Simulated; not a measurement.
# The MoSi2N4 monolayer under a gate

Wanted: Fermi level and gate voltage of the MoSi2N4 monolayer as it is charged.

Program: an electronic-structure code. Level of theory: plane-wave DFT, PBE-D3(BJ), built-in PAW. Results are calculated unless marked as measured.

## 1. Starting point

The cell holds 7 atoms: 4 N, 2 Si and 1 Mo. Its edges and angles: a = 2.920 Å, b = 2.920 Å, c = 44.762 Å, α = 90.0°, β = 90.0°, γ = 120.0°. Vacuum lies along c.

Structure file:

```cif
data_structure
_symmetry_space_group_name_H-M 'P 1'
_symmetry_Int_Tables_number 1
_cell_length_a 2.9200
_cell_length_b 2.9200
_cell_length_c 44.7618
_cell_angle_alpha 90.000
_cell_angle_beta 90.000
_cell_angle_gamma 120.000
_cell_volume 330.52
loop_
_atom_site_label
_atom_site_type_symbol
_atom_site_fract_x
_atom_site_fract_y
_atom_site_fract_z
_atom_site_occupancy
N1 N 0.00000 0.00000 0.42335 1
Si2 Si 0.33333 0.66667 0.43384 1
N3 N 0.33333 0.66667 0.47294 1
Mo4 Mo 0.00000 0.00000 0.50000 1
N5 N 0.33333 0.66667 0.52706 1
Si6 Si 0.33333 0.66667 0.56616 1
N7 N 0.00000 0.00000 0.57665 1
```

## 2. Relaxation

The starting cell is a guess, so the in-plane lattice and the atoms are relaxed first, with the slab cut off from its images along the normal.

The input, input.yaml:

```yaml
crystal:
  lattice:
    - [2.92, 0.0, 0.0]
    - [-1.46, 2.5287941791, 0.0]
    - [0.0, 0.0, 44.7617906189]
  atoms:
    - { symbol: "N", position: [0.0, 0.0, 0.4233521434] }
    - { symbol: Si, position: [0.3333333333, 0.6666666667, 0.4338394871] }
    - { symbol: "N", position: [0.3333333333, 0.6666666667, 0.4729353314] }
    - { symbol: Mo, position: [0.0, 0.0, 0.5] }
    - { symbol: "N", position: [0.3333333333, 0.6666666667, 0.5270646686] }
    - { symbol: Si, position: [0.3333333333, 0.6666666667, 0.5661605129] }
    - { symbol: "N", position: [0.0, 0.0, 0.5766478566] }
  periodic: [true, true, false]
kpoints:
  mp_grid: { grid: [12, 12, 1] }
hamiltonian:
  xc: pbe
  dispersion: d3bj
scf:
  occupations: { method: fermi_dirac, width: 0.05 }
  convergence: { dr2_threshold: 1.0e-09 }
relax:
  f_tol: 0.004
  max_steps: 90
  cell: {}
output:
  write_potential: true
  write_density: true
  volumetric_format: npy
```

The run is started by

```console
dft run input.yaml --threads 4 --pin off --max-ram 16384MiB --backend cpu --events-out ev --progress --plain --runs-dir out
```

Numbers of over 12 decimals in the logs are rounded to 6 here.

Output:

```text
Warning: relax.cell: scf.convergence.dr2_threshold = 1e-9 eV is looser than the 2.46201478023e-10 eV advised for a relaxation that steers and ends on the stress (1e-10 eV for each atom of the cell: 7, times the square of relax.cell.stress_2d_tol = 0.05 N/m over 16.9 Å (the atoms' height at the walk's start and 5 Å past either face), 2.965e-2 GPa, over a crystal's default 0.05). What an SCF threshold leaves in a stress goes as its square root, and in the free energy as the threshold itself, and one threshold admits the most on a small cell: [figures from the program's tests cut] Set scf.convergence.dr2_threshold to 2.46201478023e-10 eV or tighter. [rest of the remark cut]
Engine: dft, aarch64-unknown-linux-gnu
Pseudopotentials: kind: paw
Pseudopotential: N, paw, valence charge 5, recommended cutoff 420 eV (normal), N.paw
Pseudopotential: Si, paw, valence charge 4, recommended cutoff 420 eV (normal), Si.paw
Pseudopotential: Mo, paw, valence charge 14, recommended cutoff 420 eV (normal), Mo.paw
Functional definition: PBE
  parameter kappa = 0.804
  parameter beta = 0.066725
  exchange = pbe_x(kappa = kappa, mu = beta*pi^2/3)
  correlation = pbe_c(beta = beta)
Crystal: 7 atoms, lattice volume = 330.525 Å³
Basis set: ecut = 420 eV, 6413 PW (Γ), exchange–correlation on 40×40×600 points (8 copies of the dense FFT grid, shifted against one another)
Bands: 28, of which v1, the nominal top of the filled ones, is band 21 counted from 1 (20 counted from 0)
Symmetry: 12 space group operations
Space group: P-6m2 (ITA 187), of the structure as read, at distance tolerance 6.9e-5 Å
k-points: 19 of 144 (time reversal used)
Non-local potential: N, projectors of the file, l = 0: 2, l = 1: 2, l = 2: 1
Non-local potential: Si, projectors of the file, l = 0: 2, l = 1: 2, l = 2: 2
Non-local potential: Mo, projectors of the file, l = 0: 3, l = 1: 2, l = 2: 2, l = 3: 1
PAW form: soft (Blöchl's): semilocal exchange-correlation on the pseudo side does not see the compensation charge
PAW one-centre angular grid: N, 110 points (default); XC on 64 Gauss nodes
PAW one-centre angular grid: Si, 110 points (default); XC on 64 Gauss nodes
PAW one-centre angular grid: Mo, 590 points (default); XC on 64 Gauss nodes
Initial density: superposition of atomic densities (neutral atoms: chi_scale 0, normalization atom), corrected by the library's trained network
Initial wavefunctions: pseudopotential atomic-orbital guess
Functional: x = pbe(κ = 0.804, μ = 0.219515), c = pbe(β = 0.066725)
SCF iter   1: F=—  HF=-7771.641689 eV  |F-HF|=—  |Δ(HF+E_count)|=         —  Δρ=2.78e-3  dr2=1.67e-2  ethr=1.77e-3  ⟨swp⟩=15.1  Hψ=4879  notcnv=0  defer=2
preconditioner: auto → Resta (q_TF=auto, 1.934 Å⁻¹)  ε∞=2.0  [insulator: Δε(μ)=1.559 eV  Ē_g=11.785 eV  σ=0.050 eV  W_gap=1.00  n_scr=26 (ndim 8)  ℏωp=11.9 eV  f_vac=0.767  D(μ)=0.00/eV (n_scr^D=0)  ε∞_Penn≈2.0  vacuum switching on, ρ_ref=1.0e-2 e/Å³]
SCF iter   2: F=—  HF=-7771.645073 eV  |F-HF|=—  |Δ(HF+E_count)|=   3.38e-3  Δρ=1.52e-3  dr2=4.30e-3  ethr=3.99e-5  ⟨swp⟩=4.2  Hψ=1662  notcnv=0  defer=32
SCF iter   3: F=—  HF=-7771.647286 eV  |F-HF|=—  |Δ(HF+E_count)|=   2.21e-3  Δρ=8.46e-4  dr2=2.75e-3  ethr=1.02e-5  ⟨swp⟩=3.4  Hψ=1079  notcnv=0  defer=32
SCF iter   4: F=—  HF=-7771.647829 eV  |F-HF|=—  |Δ(HF+E_count)|=   5.43e-4  Δρ=2.29e-4  dr2=1.95e-4  ethr=6.54e-6  ⟨swp⟩=2.6  Hψ=798  notcnv=0  defer=32
SCF iter   5: F=—  HF=-7771.647823 eV  |F-HF|=—  |Δ(HF+E_count)|=   5.53e-6  Δρ=6.65e-5  dr2=1.68e-5  ethr=4.65e-7  ⟨swp⟩=3.6  Hψ=1217  notcnv=0  defer=32
SCF iter   6: F=—  HF=-7771.647907 eV  |F-HF|=—  |Δ(HF+E_count)|=   8.34e-5  Δρ=3.08e-5  dr2=2.12e-6  ethr=3.99e-8  ⟨swp⟩=3.4  Hψ=1135  notcnv=0  defer=32
SCF iter   7: F=—  HF=-7771.647871 eV  |F-HF|=—  |Δ(HF+E_count)|=   3.62e-5  Δρ=5.47e-6  dr2=9.26e-8  ethr=5.05e-9  ⟨swp⟩=3.4  Hψ=1119  notcnv=0  defer=32
SCF iter   8: F=—  HF=-7771.647871 eV  |F-HF|=—  |Δ(HF+E_count)|=   7.61e-8  Δρ=1.64e-6  dr2=5.37e-9  ethr=2.21e-10  ⟨swp⟩=3.5  Hψ=1203  notcnv=0  defer=32
SCF iter   9: F=-7771.647871 eV  HF=-7771.647871 eV  |F-HF|=6.90e-10  |Δ(HF+E_count)|=   6.12e-9  Δρ=3.63e-7  dr2=4.56e-10  ethr=2.38e-12  ⟨swp⟩=13.6  Hψ=4891  notcnv=0
SCF 1 converged in 9 iterations: F = -7771.647871 eV  dr2 = 4.56e-10
  greatest PAW one-centre occupation: 0.998 electrons in one spin orbital (limit 2), on the Mo atom at site 3 (counted from 0), in its partial waves of l = 0
relax step   1: F+E_penalty+E_count = -7771.64787063 eV  Δ(F+E_penalty+E_count) = +0.000e0 eV  max|allowed force component| = 7.169e-1 eV/Å  Δτ_max = 0.0000 Å  P = -4.767 N/m  Ω = 330.525 Å³  fix = [c, alpha, beta]  reactions: c -0.000 N/m  (9 SCF iters, accepted)
Crystal: 7 atoms, lattice volume = 322.601 Å³
Basis set: ecut = 420 eV, 6293 PW (Γ), exchange–correlation on 40×40×600 points (8 copies of the dense FFT grid, shifted against one another)
Initial density: handed on by an earlier stage of this run
Initial wavefunctions: those handed on with the density
iter 1 solved again at ethr=6.36e-4 eV; its pass at ethr=3.10e-3 eV (dr2=2.67e-1 eV) is discarded
SCF iter   1: F=—  HF=-7771.804896 eV  |F-HF|=—  |Δ(HF+E_count)|=         —  Δρ=8.65e-3  dr2=2.58e-1  ethr=6.36e-4  ⟨swp⟩=2.1  Hψ=4973  notcnv=0
preconditioner: auto → Resta (q_TF=auto, 1.942 Å⁻¹)  ε∞=2.0  [insulator: Δε(μ)=2.261 eV  Ē_g=11.819 eV  σ=0.050 eV  W_gap=1.00  n_scr=26 (ndim 8)  ℏωp=12.1 eV  f_vac=0.762  D(μ)=0.00/eV (n_scr^D=0)  ε∞_Penn≈2.0  vacuum switching on, ρ_ref=1.0e-2 e/Å³]
SCF iter   2: F=—  HF=-7771.759725 eV  |F-HF|=—  |Δ(HF+E_count)|=   4.52e-2  Δρ=3.94e-3  dr2=6.01e-2  ethr=6.15e-4  ⟨swp⟩=4.6  Hψ=1119  notcnv=0  defer=3
SCF iter   3: F=—  HF=-7771.751990 eV  |F-HF|=—  |Δ(HF+E_count)|=   7.73e-3  Δρ=2.72e-3  dr2=2.69e-2  ethr=1.43e-4  ⟨swp⟩=4.6  Hψ=1423  notcnv=0  defer=32
SCF iter   4: F=—  HF=-7771.748420 eV  |F-HF|=—  |Δ(HF+E_count)|=   3.57e-3  Δρ=1.10e-3  dr2=2.79e-3  ethr=6.40e-5  ⟨swp⟩=3.3  Hψ=1012  notcnv=0  defer=32
SCF iter   5: F=—  HF=-7771.748123 eV  |F-HF|=—  |Δ(HF+E_count)|=   2.98e-4  Δρ=3.34e-4  dr2=2.05e-4  ethr=6.64e-6  ⟨swp⟩=3.6  Hψ=1147  notcnv=0  defer=32
SCF iter   6: F=—  HF=-7771.748130 eV  |F-HF|=—  |Δ(HF+E_count)|=   6.92e-6  Δρ=7.56e-5  dr2=9.40e-6  ethr=4.88e-7  ⟨swp⟩=3.4  Hψ=1149  notcnv=0  defer=32
SCF iter   7: F=—  HF=-7771.747939 eV  |F-HF|=—  |Δ(HF+E_count)|=   1.90e-4  Δρ=1.98e-5  dr2=8.40e-7  ethr=2.24e-8  ⟨swp⟩=3.1  Hψ=1141  notcnv=0  defer=32
SCF iter   8: F=—  HF=-7771.747897 eV  |F-HF|=—  |Δ(HF+E_count)|=   4.17e-5  Δρ=5.12e-6  dr2=5.24e-8  ethr=2.00e-9  ⟨swp⟩=3.4  Hψ=1189  notcnv=0  defer=32
[...]
relax step   3: F+E_penalty+E_count = -7771.75527164 eV  Δ(F+E_penalty+E_count) = -7.374e-3 eV  max|allowed force component| = 1.252e-1 eV/Å  Δτ_max = 0.0152 Å  P = -0.088 N/m  Ω = 323.102 Å³  energy of the carried Pulay correction = +4.937e-3 eV  fix = [c, alpha, beta]  reactions: c -0.000 N/m  (9 SCF iters, accepted)
[...]
relax step   4: F+E_penalty+E_count = -7771.75591502 eV  Δ(F+E_penalty+E_count) = -6.434e-4 eV  max|allowed force component| = 6.037e-2 eV/Å  Δτ_max = 0.0058 Å  P = -0.383 N/m  Ω = 323.201 Å³  energy of the carried Pulay correction = +4.870e-3 eV  fix = [c, alpha, beta]  reactions: c -0.000 N/m  (8 SCF iters, accepted)
[...]
relax step   5: F+E_penalty+E_count = -7771.75629895 eV  Δ(F+E_penalty+E_count) = -3.839e-4 eV  max|allowed force component| = 1.045e-3 eV/Å  Δτ_max = 0.0010 Å  P = +0.114 N/m  Ω = 322.854 Å³  energy of the carried Pulay correction = +5.104e-3 eV  fix = [c, alpha, beta]  reactions: c +0.000 N/m  (8 SCF iters, accepted)
[...]
relax step   6: F+E_penalty+E_count = -7771.75624545 eV  Δ(F+E_penalty+E_count) = +5.350e-5 eV  max|allowed force component| = 6.733e-4 eV/Å  Δτ_max = 0.0001 Å  P = +0.006 N/m  Ω = 322.945 Å³  energy of the carried Pulay correction = +5.043e-3 eV  fix = [c, alpha, beta]  reactions: c +0.000 N/m  (6 SCF iters, accepted)
[...]
relax step   7: F+E_penalty+E_count = -7771.75191588 eV  Δ(F+E_penalty+E_count) = +4.330e-3 eV  max|allowed force component| = 8.836e-4 eV/Å  Δτ_max = 0.0000 Å  P = -0.116 N/m  Ω = 322.945 Å³  fix = [c, alpha, beta]  reactions: c -0.000 N/m  stress off target by 1.16e-1 N/m on what of the cell is left free  SCF on the basis re-selected at this cell (its energy is not comparable with the rows above)  (6 SCF iters)
[...]
relax step   8: F+E_penalty+E_count = -7771.75199362 eV  Δ(F+E_penalty+E_count) = -7.774e-5 eV  max|allowed force component| = 1.289e-4 eV/Å  Δτ_max = 0.0003 Å  P = -0.001 N/m  Ω = 322.842 Å³  energy of the carried Pulay correction = +6.941e-5 eV  fix = [c, alpha, beta]  reactions: c -0.000 N/m  (6 SCF iters, accepted)
iter 1 solved again at ethr=1.77e-7 eV; its pass at ethr=3.10e-3 eV (dr2=7.43e-5 eV) is discarded
SCF iter   1: F=—  HF=-7771.751954 eV  |F-HF|=—  |Δ(HF+E_count)|=         —  Δρ=4.02e-6  dr2=2.48e-8  ethr=1.77e-7  ⟨swp⟩=6.9  Hψ=7969  notcnv=0
eigensolver tolerance schedule: the retry pair's looser diagonalisation over-reported the residual by 2997.96 of it (diagonalisation noise at 0.21 of the residual, at the tolerance the schedule requests for it); recorded, not acted on — ethr = c·dr2/N_el stays at c = 1.0e-1
preconditioner: auto → Resta (q_TF=auto, 1.942 Å⁻¹)  ε∞=2.0  [insulator: Δε(μ)=2.040 eV  Ē_g=11.821 eV  σ=0.050 eV  W_gap=1.00  n_scr=26 (ndim 8)  ℏωp=12.1 eV  f_vac=0.765  D(μ)=0.00/eV (n_scr^D=0)  ε∞_Penn≈2.0  vacuum switching on, ρ_ref=1.0e-2 e/Å³]
SCF iter   2: F=—  HF=-7771.751905 eV  |F-HF|=—  |Δ(HF+E_count)|=   4.93e-5  Δρ=2.19e-6  dr2=1.76e-8  ethr=5.90e-11  ⟨swp⟩=6.3  Hψ=2260  notcnv=0
SCF iter   3: F=—  HF=-7771.751905 eV  |F-HF|=—  |Δ(HF+E_count)|=   2.49e-9  Δρ=1.39e-6  dr2=3.55e-9  ethr=4.20e-11  ⟨swp⟩=2.7  Hψ=739  notcnv=0
SCF iter   4: F=—  HF=-7771.751905 eV  |F-HF|=—  |Δ(HF+E_count)|=  1.36e-10  Δρ=8.98e-7  dr2=1.48e-9  ethr=8.45e-12  ⟨swp⟩=2.5  Hψ=916  notcnv=0
SCF iter   5: F=-7771.751905 eV  HF=-7771.751905 eV  |F-HF|=1.98e-10  |Δ(HF+E_count)|=  6.18e-11  Δρ=2.58e-7  dr2=1.95e-10  ethr=2.38e-12  ⟨swp⟩=19.2  Hψ=5136  notcnv=0
SCF 9 converged in 5 iterations: F = -7771.751905 eV  dr2 = 1.95e-10
relax step   9: F+E_penalty+E_count = -7771.75190450 eV  Δ(F+E_penalty+E_count) = +8.911e-5 eV  max|allowed force component| = 1.250e-4 eV/Å  Δτ_max = 0.0000 Å  P = -0.002 N/m  Ω = 322.842 Å³  fix = [c, alpha, beta]  reactions: c -0.000 N/m  stress off target by 1.76e-3 N/m on what of the cell is left free  SCF on the basis re-selected at this cell (its energy is not comparable with the rows above)  (5 SCF iters)
basis re-selected at this cell: Δ(F+E_penalty+E_count) = +8.911e-5 eV, ΔP = -0.001 N/m vs the last step (what re-selecting the basis moved, of the pressure what is left beyond the Pulay correction that the steps carried, after the strain that the cell walked since its last selection, with what the two solves' SCF thresholds leave and, on support functions, any second-order correction that the steps lacked; it is no m [...]
WARN: The output density's exchange-correlation potential varies sharply where the density is thin. Do not read a vacuum level from v_tot or v_xc, or from such a field of the output density. On a cell that repeats whose density bears no net charge and no dipole along the vacuum's axis use v_es (v_loc + v_h of the components); under efield.dipole_correction with no amplitude use v_es + v_field, which holds any externa [...]
SCF converged after 5 iterations
Free energy (F): -7771.751905 eV
Harris-Foulkes:  -7771.751905 eV  (|F-HF|=1.98e-10)
Internal energy: -7771.751905 eV  (E = F + TS)
E sigma→0 (E₀):  -7771.751905 eV
Fermi energy:    -4.523392 eV
--- Per-component energies (eV) ---
  E_band       = -815.447754
  E_kinetic    = 1065.313524
  E_local      = -191213.112622  (includes V_loc(G=0)·N_el)
  E_nonlocal   = 371.674358
  E_hartree    = 94911.068668
  E_xc         = -539.917366
  E_vxc        = -635.808899  (∫ρ·V_xc dr)
  E_paw        = -4736.428403  (= ΣΔE_a)
  E_vpaw       = -225.652377  (= ΣTr[D̂ρ^β])
  E_aug_tail   = 0.000471  (compensation charges beyond the density's cutoff)
  E_ewald      = 92371.499424
  E_disp       = -1.849959  (pairwise vdW)
  E_smearing   = -0.000000  (= −TS)
  E_closure    = -0.000000  (closes the sum)
  Σ components = -7771.751905   (vs F -7771.751905, Δ=0.00e0)
--- Forces (eV/Å), atoms counted from 1 ---
  atom   1  N     -0.00000000     0.00000000    -0.00008271
  atom   2  Si    -0.00000000    -0.00000000    -0.00009726
  atom   3  N      0.00000000     0.00000000     0.00012504
  atom   4  Mo     0.00000000     0.00000000    -0.00000000
  atom   5  N      0.00000000     0.00000000    -0.00012504
  atom   6  Si    -0.00000000    -0.00000000     0.00009726
  atom   7  N     -0.00000000     0.00000000     0.00008271
  max |Σ_I F_I| component: 8.33e-16 eV/Å
--- 2D stress c σ (N/m, compression-positive) ---
       -0.001756       0.000000       0.000000
        0.000000      -0.001756      -0.000000
        0.000000      -0.000000      -0.000000
  P = ½ c Tr σ = -0.0018 N/m
--- Band table (eV; the first three rows and the last of 19) ---
  k-point 0: bands = [... 17 lower, -7.8457, -7.8457, -7.7853, -5.5450, -2.5638, -2.5638, -2.2638, -2.2638, ... 3 higher]
  k-point 1: bands = [... 17 lower, -8.1177, -7.9905, -7.5522, -5.6267, -2.7391, -2.5914, -2.3725, -2.0704, ... 3 higher]
  k-point 2: bands = [... 17 lower, -8.3705, -8.3445, -7.5920, -6.0012, -2.8406, -2.6475, -2.3489, -1.6015, ... 3 higher]
  k-point 18: bands = [... 17 lower, -9.5095, -7.5649, -6.8515, -5.8948, -3.5049, -2.1879, -1.3539, -0.3333, ... 3 higher]
  ° read free of the cell's end (the report's vacuum.weakly_bound_levels)
--- Relaxed structure (7 steps of the walk, 7 accepted, 2 SCFs on fresh bases) ---
  F+E_penalty+E_count = -7771.75190450 eV   max|allowed force component| = 1.250e-4 eV/Å   (the final SCF, on the basis selected at the relaxed cell)
  cell:  # Å, volume = 322.8415 Å³
    - [2.885863, 0, 0]
    - [-1.442931, 2.499230, 0]
    - [0, 0, 44.7617906189]
  atoms:
    - { symbol: N, position: [1.021368894097691e-17, -5.2076982917146794e-17, 0.421155] }
    - { symbol: Si, position: [0.333333, 0.666667, 0.432890] }
    - { symbol: N, position: [0.333333, 0.666667, 0.472004] }
    - { symbol: Mo, position: [1.0573552618554996e-17, -5.135725556199062e-17, 0.5] }
    - { symbol: N, position: [0.333333, 0.666667, 0.527996] }
    - { symbol: Si, position: [0.333333, 0.666667, 0.567110] }
    - { symbol: N, position: [1.0933416296133092e-17, -5.063752820683443e-17, 0.578845] }
```

Elapsed: 49 s, on 4 threads of Arm Neoverse V1, shared host; peak memory 0.68 GiB.

The steps of the relaxation:

| step | energy less that of the first step (eV) | largest force component (eV/Å) | volume (Å³) |
| --- | --- | --- | --- |
| 1 | 0.0000 | 0.7169 | 330.52 |
| 2 | -0.1000 | 0.3417 | 322.60 |
| 3 | -0.1074 | 0.1252 | 323.10 |
| 4 | -0.1080 | 0.0604 | 323.20 |
| 5 | -0.1084 | 0.0010 | 322.85 |
| 6 | -0.1084 | 0.0007 | 322.94 |
| 7* | -0.1040 | 0.0009 | 322.94 |
| 8 | -0.1041 | 0.0001 | 322.84 |
| 9* | -0.1040 | 0.0001 | 322.84 |

Relaxation steps marked * repeat the geometry before them on a plane-wave basis chosen anew for their cell, so energy and pressure can jump there.

The run keeps the 12 symmetry operations that it works with, so distortions that break them were not tested.

| cell as run | before | after | change |
| --- | --- | --- | --- |
| a (Å) | 2.920 | 2.886 | -1.2 % |
| b (Å) | 2.920 | 2.886 | -1.2 % |

The atoms that moved most (Å, along periodic axes as changes of fractional coordinates times the final cell, across vacuum about the mean position):

| atom | dx | dy | dz | length |
| --- | --- | --- | --- | --- |
| N7 | 0.000 | 0.000 | 0.098 | 0.098 |
| N1 | 0.000 | 0.000 | -0.098 | 0.098 |
| Si6 | 0.000 | 0.000 | 0.043 | 0.043 |
| Si2 | 0.000 | 0.000 | -0.043 | 0.043 |
| N5 | 0.000 | 0.000 | 0.042 | 0.042 |
| N3 | 0.000 | 0.000 | -0.042 | 0.042 |

The relaxed structure:

```xyz
7
Lattice="2.8859 0.0000 0.0000 -1.4429 2.4992 0.0000 0.0000 0.0000 44.7618" Properties=species:S:1:pos:R:3
N     0.0000    0.0000   18.8516
Si    0.0000    1.6662   19.3769
N     0.0000    1.6662   21.1277
Mo    0.0000    0.0000   22.3809
N     0.0000    1.6662   23.6341
Si    0.0000    1.6662   25.3849
N     0.0000    0.0000   25.9102
```

This step gave:

* gap on the k-mesh: 2.040 eV

The lattice constant a goes from 2.920 to 2.886 Å.

(Continued in part 2 of 3.)

[Logs are printed without paths, hosts, clocks, repeated set-up lines and the standing remarks that a program may print on its own settings, such as how far it seeks lower states.]

[Hosts, paths, dates, database ids (printed as entryN), source tags and the programs' standing remarks are cut or masked in the printed files.]

[Maps of the electrostatic potential energy from the program leave out the sawtooth potential of an applied field or a dipole correction, so their vacuum need not be flat; planar profiles and work functions include it.]
